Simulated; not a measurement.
Computed results, one entry a study.

```json
{"subject": "ZnBiH6: relaxing a made-up structure", "lattice_ang": [[3.2175, 1.8576, 1.982], [-3.2175, 1.8576, 1.982], [-0.0, -3.7152, 1.982]], "atoms": [["Bi", 0.5, 0.5, 0.5], ["Zn", 0.0, 1.0, 1.0], ["H", 0.7177, 0.7177, 0.1025], ["H", 0.7177, 0.1025, 0.7177], ["H", 0.1025, 0.7177, 0.7177], ["H", 0.2823, 0.2823, 0.8975], ["H", 0.2823, 0.8975, 0.2823], ["H", 0.8975, 0.2823, 0.2823]], "method": "DFT, PBEsol, plane-wave PAW, files of the set soft_1, scalar-relativistic, no spin, cell and ions relaxed at zero pressure; PAW set soft_1 (and 1 further level or step)", "program": "unnamed code", "settings_of_one_run": "cutoff 420 eV, 7×7×7 k-mesh, Fermi-Dirac occupations, smearing width 0.05 eV, PAW set soft 1", "cost": "2 runs, 9.5 s in all on 4 threads of AMD EPYC 7B13 (Zen 3), shared host (the runs of this entry)", "notes": "Bands cross the Fermi level, so it is a metal or semimetal at this level. The electron count is odd, which forces that without spin polarisation or a larger cell. Spin-orbit coupling is left out, which can matter for elements this heavy.", "results": {"space_group_relaxed": "R-3m", "conventional_cell": "a = 6.435, b = 6.435, c = 5.946 Å; α = 90.0°, β = 90.0°, γ = 120.0°", "volume_per_atom": "8.88 Å³ (guess 8.69)"}}
```

[Logs are printed without paths, hosts, clocks, repeated set-up lines and the standing remarks that a program may print on its own settings, such as how far it seeks lower states.]

[Hosts, paths, dates, database ids (printed as entryN), source tags and the programs' standing remarks are cut or masked in the printed files.]
